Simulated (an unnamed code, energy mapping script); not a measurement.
# Spin model of CrN in the zinc-blende structure from collinear orders

How strongly do the moments of CrN in the zinc-blende structure couple under PBE+U (3.85 eV)? The plan is to run several orders and fit a Heisenberg model.

Calculated with the unnamed code; PBE with U = 3.85 eV on Cr d, ortho-atomic projectors; plane waves, U on orthogonalised atomic orbitals unless named otherwise, collinear spin, no spin–orbit coupling.

## 1. The starting structure

Symmetry: F-43m, No. 216, cubic system. The conventional cell has a = 4.592 Å, b = 4.592 Å, c = 4.592 Å, α = 90.00°, β = 90.00°, γ = 90.00°. Cr has 4 N at 1.99 Å nearest. N has 4 Cr at 1.99 Å nearest. zincblende prototype, lattice guessed from radii. Farther neighbours and most contacts between anions are not listed.

Coordinates:

```cif
data_structure
_symmetry_space_group_name_H-M 'F-43m'
_symmetry_Int_Tables_number 216
_cell_length_a 4.5918
_cell_length_b 4.5918
_cell_length_c 4.5918
_cell_angle_alpha 90.000
_cell_angle_beta 90.000
_cell_angle_gamma 90.000
_cell_volume 96.82
loop_
_atom_site_label
_atom_site_type_symbol
_atom_site_symmetry_multiplicity
_atom_site_Wyckoff_symbol
_atom_site_fract_x
_atom_site_fract_y
_atom_site_fract_z
_atom_site_occupancy
Cr1 Cr 4 a 0.00000 0.00000 0.00000 1
N1 N 4 d 0.25000 0.25000 0.75000 1
```

This cell was built for the study (zincblende prototype, lattice guessed from radii), not taken from an experiment; the compound need not form in this structure.

The cell was relaxed beforehand in the unnamed code under PBE with U = 4.02 eV on Cr d, ortho-atomic projectors, from parallel moments.

The U corrects the self-interaction that lets semilocal functionals spread d and f electrons too far. Its value here is typed, not computed.

## 2. Which atoms carry moments

One run in the crystal's own cell, under PBEsol with U = 3.85 eV on Cr d, ortho-atomic projectors, shows which elements keep a moment. Transition or f elements with 0.3 μB or more enter the spin model; moments induced on other atoms do not.

input.yaml reads:

```yaml
crystal:
  lattice:
    - [0.0, 2.295917389, 2.295917389]
    - [2.295917389, 0.0, 2.295917389]
    - [2.295917389, 2.295917389, 0.0]
  atoms:
    - { symbol: Cr, position: [0.0, 0.0, 0.0], spin: 3.0 }
    - { symbol: "N", position: [0.25, 0.25, 0.25] }
magnetization:
  spin_polarized: true
kpoints:
  mp_grid: { grid: [10, 10, 10] }
hamiltonian:
  xc: pbesol
  hubbard:
    sites: [{ species: Cr, l: d, u_eff: 3.85 }]
    projectors: ortho-atomic
scf:
  occupations: { method: fermi_dirac, width: 0.05 }
output:
  eigenvalues: true
```

Launch:

```
> dft run input.yaml --threads 4 --pin off --max-ram 8192MiB --backend cpu --events-out ev --progress --plain --runs-dir out
```

Numbers of over 12 decimals in the logs are rounded to 6 here.

The log of the run:

```text
Engine: dft, aarch64-unknown-linux-gnu
Pseudopotentials: kind: paw
Pseudopotential: Cr, paw, valence charge 14, recommended cutoff 420 eV (normal), Cr.paw
Pseudopotential: N, paw, valence charge 5, recommended cutoff 420 eV (normal), N.paw
Functional definition: PBEsol
  exchange = pbesol_x
  correlation = pbesol_c
Crystal: 2 atoms, lattice volume = 24.205 Å³
Basis set: ecut = 420 eV, 459 PW (Γ)
Bands: 15, of which v1, the nominal top of the filled ones, is band 10 counted from 1 (9 counted from 0)
Symmetry: 24 space group operations
Space group: F-43m (ITA 216), of the structure as read, at distance tolerance 2.9e-5 Å
Magnetic group: BNS 216.74 (UNI 1576), of the structure as read, at distance tolerance 2.9e-5 Å
k-points: 47 of 1000 (time reversal used)
Non-local potential: Cr, projectors of the file, l = 0: 3, l = 1: 2, l = 2: 3, l = 3: 1
Non-local potential: N, projectors of the file, l = 0: 2, l = 1: 2, l = 2: 1
PAW form: soft (Blöchl's): semilocal exchange-correlation on the pseudo side does not see the compensation charge
PAW frozen core: Cr, regenerated for the run's functional, and the local potential with it (the file was generated under x = pbe(κ = 0.804, μ = 0.219515), c = pbe(β = 0.066725))
PAW frozen core: N, regenerated for the run's functional, and the local potential with it (the file was generated under x = pbe(κ = 0.804, μ = 0.219515), c = pbe(β = 0.066725))
PAW one-centre angular grid: Cr, 590 points (default); XC on 64 Gauss nodes
PAW one-centre angular grid: N, 110 points (default); XC on 64 Gauss nodes
Initial density: superposition of atomic densities (chi_scale 0.1, normalization cell, long waves kept (reshape's long-wave potential 0.00 eV rms))
Starting moments: Σ|m| = 3 μB on 1 of 2 sites
Initial wavefunctions: pseudopotential atomic-orbital guess
Functional: x = pbesol(κ = 0.804, μ = 0.123457), c = pbesol(β = 0.046)
SCF iter   1: F=—  HF=-3725.810326 eV  |F-HF|=—  |Δ(HF+E_count)|=         —  Δρ=7.69e-2 (↑7.69e-2 ↓7.13e-2)  dr2=5.00e0  dr2_m=2.59e-1  M=3.000 μB ∫|m|=3.351 μB  β_m=0.30  ethr=3.10e-3  ⟨swp⟩=3.4  Hψ=6140  notcnv=0
preconditioner: auto → none  [metal: Δε(μ)=0.053 eV  Ē_g=11.172 eV  σ=0.050 eV  W_gap=0.25  n_scr=8 (ndim 8)  ℏωp=25.0 eV  f_vac=0.000  D(μ)=0.95/eV (n_scr^D=8)  sad-step TF]
SCF iter   2: F=—  HF=-3725.318644 eV  |F-HF|=—  |Δ(HF+E_count)|=   4.92e-1  Δρ=4.12e-2 (↑2.38e-2 ↓4.12e-2)  dr2=6.20e-1  dr2_m=1.26e-1  M=3.000 μB ∫|m|=3.557 μB  β_m=1.00  ethr=3.10e-3  ⟨swp⟩=2.7  Hψ=3235  notcnv=0  defer=76
SCF iter   3: F=—  HF=-3725.436832 eV  |F-HF|=—  |Δ(HF+E_count)|=   1.18e-1  Δρ=1.88e-2 (↑1.88e-2 ↓1.51e-2)  dr2=7.40e-2  dr2_m=2.74e-2  M=3.000 μB ∫|m|=3.784 μB  β_m=1.00  ethr=3.10e-3  ⟨swp⟩=2.0  Hψ=2139  notcnv=0  defer=78
[...]
SCF iter  10: F=—  HF=-3725.528579 eV  |F-HF|=—  |Δ(HF+E_count)|=   1.44e-3  Δρ=8.48e-4 (↑8.48e-4 ↓2.85e-4)  dr2=8.05e-5  dr2_m=7.07e-5  M=3.000 μB ∫|m|=3.945 μB  β_m=0.50  ethr=1.56e-7  ⟨swp⟩=3.0  Hψ=3026  notcnv=0  defer=78
SCF iter  11: F=—  HF=-3725.528590 eV  |F-HF|=—  |Δ(HF+E_count)|=   1.14e-5  Δρ=2.99e-4 (↑2.99e-4 ↓2.38e-4)  dr2=2.04e-6  dr2_m=1.55e-5  M=3.000 μB ∫|m|=3.946 μB  β_m=0.65  ethr=1.56e-7  ⟨swp⟩=2.1  Hψ=1742  notcnv=0  defer=78
SCF iter  12: F=—  HF=-3725.528599 eV  |F-HF|=—  |Δ(HF+E_count)|=   8.28e-6  Δρ=5.17e-5 (↑5.17e-5 ↓2.52e-5)  dr2=2.35e-7  dr2_m=3.08e-7  M=3.000 μB ∫|m|=3.948 μB  β_m=0.82  ethr=1.07e-8  ⟨swp⟩=2.5  Hψ=2038  notcnv=0  defer=78
iter 13 did not close the SCF: its close was put off for a magnetic moment that had not settled (scf_convergence_deferred on its scf_iter line)
SCF iter  13: F=-3725.528599 eV  HF=-3725.528599 eV  |F-HF|=7.61e-9  |Δ(HF+E_count)|=   2.98e-7  Δρ=2.29e-5 (↑2.29e-5 ↓1.26e-5)  dr2=6.59e-8  dr2_m=5.67e-8  M=3.000 μB ∫|m|=3.948 μB  β_m=0.91  ethr=5.26e-10  ⟨swp⟩=4.9  Hψ=4147  notcnv=0
SCF iter  14: F=-3725.528599 eV  HF=-3725.528599 eV  |F-HF|=6.33e-9  |Δ(HF+E_count)|=   6.45e-8  Δρ=5.19e-6 (↑5.19e-6 ↓9.53e-7)  dr2=7.65e-9  dr2_m=1.30e-9  M=3.000 μB ∫|m|=3.948 μB  ethr=3.47e-10  ⟨swp⟩=1.1  Hψ=3767  notcnv=0
SCF 1 converged in 14 iterations: F = -3725.528599 eV  dr2 = 7.65e-9
[...]
SCF converged after 14 iterations
Magnetization: 3.0000 μB (11.0000 up, 8.0000 down)
Absolute magnetization: 3.9483 μB (∫|ρ↑−ρ↓|, with the PAW one-centre terms)
Spin contamination: 0.2449 ħ² per cell (⟨S²⟩ above its minimum at these occupations)
Per-site moments (μB) at R_I (Å): [(2.694484, 0.820183), (-0.443503, 0.820183)]
Free energy (F): -3725.528599 eV
Harris-Foulkes:  -3725.528599 eV  (|F-HF|=6.33e-9)
Internal energy: -3725.521962 eV  (E = F + TS)
E sigma→0 (E₀):  -3725.525281 eV
Entropy (-TS):   -0.006637 eV (-3.318 meV/atom)
Fermi energy:    11.598705 eV
--- Per-component energies (eV) ---
  E_band       = -242.750916
  E_kinetic    = 468.269067
  E_local      = -1822.037657  (includes V_loc(G=0)·N_el)
  E_nonlocal   = 129.950933
  E_hartree    = 748.008815
  E_xc         = -195.647031
  E_vxc        = -250.259477  (∫ρ·V_xc dr)
  E_hubbard    = 2.370460  (on-site DFT+U / exact-exchange correction)
  E_vhub       = -4.120777  (the Hubbard potential's part of the band-sum identity)
  E_paw        = -1291.843810  (= ΣΔE_a)
  E_vpaw       = -260.567853  (= ΣTr[D̂ρ^β])
  E_aug_tail   = 0.000536  (compensation charges beyond the density's cutoff)
  E_ewald      = -1764.781372
  E_core_change = 0.188098  (= ΣΔE_core)
  E_smearing   = -0.006637  (= −TS)
  E_closure    = -0.000000  (closes the sum)
  Σ components = -3725.528599   (vs F -3725.528599, Δ=0.00e0)
--- Band table (eV; the first three rows and the last of 94) ---
  k-point 0 ↑: bands = [... 6 lower, 6.1320, 6.1320, 8.4351, 8.4351, 13.3398, 14.7891, 14.7891, 14.7891, ... 1 higher]
  k-point 1 ↑: bands = [... 6 lower, 6.1854, 6.1854, 8.4201, 8.4201, 13.5110, 14.6845, 14.6845, 14.6989, ... 1 higher]
  k-point 2 ↑: bands = [... 6 lower, 6.3005, 6.3005, 8.4378, 8.4378, 13.0333, 14.3845, 14.3845, 15.3390, ... 1 higher]
  k-point 46 ↓: bands = [... 6 lower, 7.5843, 8.1737, 12.7233, 14.4128, 15.6453, 15.6539, 16.5371, 20.8592, ... 1 higher]
Occupation matrices written to <dir>
```

Run time: 2 s. Hardware: 4 threads of Arm Neoverse V1, shared host; peak memory 0.31 GiB; 6.7 s of CPU time.

In the SCF lines HF is the Harris–Foulkes energy and dr2 the Hartree energy of the density residual, in eV; the loop may stop once dr2 is under the threshold and the program's other checks hold. Hψ counts applications of the Hamiltonian.

Spin moment in the sphere by atom:

```csv
atom,spin moment in the sphere (μB)
Cr1,2.69
N2,-0.44
```

The run ends ferromagnetic; Cr carries the moments.

## 3. One set of occupation matrices for all orders

A corrected shell can settle in several orbital fillings. One parallel run, with an occupation width a fifth wider than the orders use, therefore is to supply the occupation matrices. All orders start from them.

input.yaml, the sections that differ from step 2:

```yaml
kpoints:
  mp_grid: { grid: [14, 14, 14] }
hamiltonian:
  xc: pbe
  hubbard:
    sites: [{ species: Cr, l: d, u_eff: 3.85 }]
    projectors: ortho-atomic
scf:
  occupations: { method: fermi_dirac, width: 0.036 }
# crystal, magnetization, output: as in step 2
```

The log of the run:

```text
[...]
Crystal: 2 atoms, lattice volume = 24.205 Å³
Basis set: ecut = 420 eV, 459 PW (Γ)
Bands: 15, of which v1, the nominal top of the filled ones, is band 10 counted from 1 (9 counted from 0)
Symmetry: 24 space group operations
[...]
k-points: 104 of 2744 (time reversal used)
[...]
Starting moments: Σ|m| = 3 μB on 1 of 2 sites
[...]
SCF iter   1: F=—  HF=-3759.961988 eV  |F-HF|=—  |Δ(HF+E_count)|=         —  Δρ=7.60e-2 (↑7.48e-2 ↓7.60e-2)  dr2=5.38e0  dr2_m=2.46e-1  M=3.000 μB ∫|m|=3.365 μB  β_m=0.30  ethr=3.10e-3  ⟨swp⟩=3.5  Hψ=13629  notcnv=0
[...]
SCF iter  14: F=-3759.643165 eV  HF=-3759.643165 eV  |F-HF|=6.93e-9  |Δ(HF+E_count)|=   4.36e-8  Δρ=5.70e-6 (↑5.70e-6 ↓5.64e-7)  dr2=8.63e-9  dr2_m=1.63e-9  M=3.000 μB ∫|m|=3.958 μB  ethr=1.30e-10  ⟨swp⟩=1.0  Hψ=8055  notcnv=0
SCF 1 converged in 14 iterations: F = -3759.643165 eV  dr2 = 8.63e-9
[...]
SCF converged after 14 iterations
Magnetization: 3.0000 μB (11.0000 up, 8.0000 down)
Absolute magnetization: 3.9576 μB (∫|ρ↑−ρ↓|, with the PAW one-centre terms)
[...]
Per-site moments (μB) at R_I (Å): [(2.707675, 0.820183), (-0.445334, 0.820183)]
Free energy (F): -3759.643165 eV
[...]
Internal energy: -3759.640890 eV  (E = F + TS)
E sigma→0 (E₀):  -3759.642027 eV
Entropy (-TS):   -0.002274 eV (-1.137 meV/atom)
Fermi energy:    11.738949 eV
[...]
--- Band table (eV; the first three rows and the last of 208) ---
  k-point 0 ↑: bands = [... 6 lower, 6.2991, 6.2991, 8.5196, 8.5196, 13.5170, 14.9138, 14.9138, 14.9138, ... 1 higher]
  k-point 1 ↑: bands = [... 6 lower, 6.3265, 6.3265, 8.5116, 8.5116, 13.6292, 14.8456, 14.8596, 14.8596, ... 1 higher]
  k-point 2 ↑: bands = [... 6 lower, 6.3975, 6.3975, 8.5054, 8.5054, 13.6048, 14.7038, 14.7038, 14.9802, ... 1 higher]
  k-point 103 ↓: bands = [... 6 lower, 7.6499, 8.2921, 12.9383, 14.5704, 15.8005, 15.8493, 16.7254, 21.1383, ... 1 higher]
Occupation matrices written to <dir>
```

It took 3.8 s on 4 threads; peak memory 0.37 GiB; 14 s of CPU time.

Read from the output:

```
final state                       : ferromagnetic
electrons in the corrected shells : 4.596 e
largest moment                    : 2.708 μB
```

(Part 1 of 4 ends here.)

[Logs and program files are shortened in this print: banners, set-up blocks, solver, clock and traceback lines can be left out without a mark of their own.]

[Logs are printed without paths, hosts, clocks, repeated set-up lines and the standing remarks that a program may print on its own settings, such as how far it seeks lower states.]

[Hosts, paths, dates, database ids (printed as entryN), source tags and the programs' standing remarks are cut or masked in the printed files.]

[Where a cell is said to come from a database of computed structures, the database is the Materials Project.]
